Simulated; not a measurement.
Entries from a set of simulations; values are calculated unless marked as measured.

```
The stack of 2H-MoTe2 under 2H-TiBr2, shifted by a third of the diagonal between
1.0
     3.46518    0.00000    0.00000
    -1.73259    3.00093    0.00000
     0.00000    0.00000   50.95136
Te Mo Br Ti
2 1 2 1
Direct
  0.33333 0.66667 0.39842
  0.33333 0.66667 0.47027
  0.00000 0.00000 0.43437
  0.66667 0.33333 0.53571
  0.66667 0.33333 0.60158
  0.33333 0.66667 0.56858
# method: plane-wave DFT, PBE-D3(BJ), built-in PAW (and 1 further level or step)
# program: unnamed code
# settings of one run: cutoff 420 eV, 36×36×1 k-mesh, Fermi-Dirac occupations, smearing width 0.05 eV, 2 layers, stack of 2H-MoTe2 under 2H-TiBr2, shifted by a third of the diagonal, gates two, alike, added electrons 0, PAW set soft 2, distance from the layer to a gate 4 Å
# cost: 11 runs, 30 min in all on 4 threads of Arm Neoverse V1, shared host (the runs of this entry)
# notes: This run has no spin polarisation, although Mo and Ti can carry a moment. The program’s warnings: xc potential rough in thin density. Spin-orbit coupling is left out, which matters for the bands of elements this heavy.
# gap with uncharged gates: 0.447 eV
# gate voltage at 6×10¹³ holes per cm²: -2.12 V
# gate voltage at 11×10¹³ electrons per cm²: +3.28 V
# total capacitance near 9×10¹³ electrons per cm²: 5.90 µF/cm²
```

[Logs are printed without paths, hosts, clocks, repeated set-up lines and the standing remarks that a program may print on its own settings, such as how far it seeks lower states.]

[Hosts, paths, dates, database ids (printed as entryN), source tags and the programs' standing remarks are cut or masked in the printed files.]

[Maps of the electrostatic potential energy from the program leave out the sawtooth potential of an applied field or a dipole correction, so their vacuum need not be flat; planar profiles and work functions include it.]
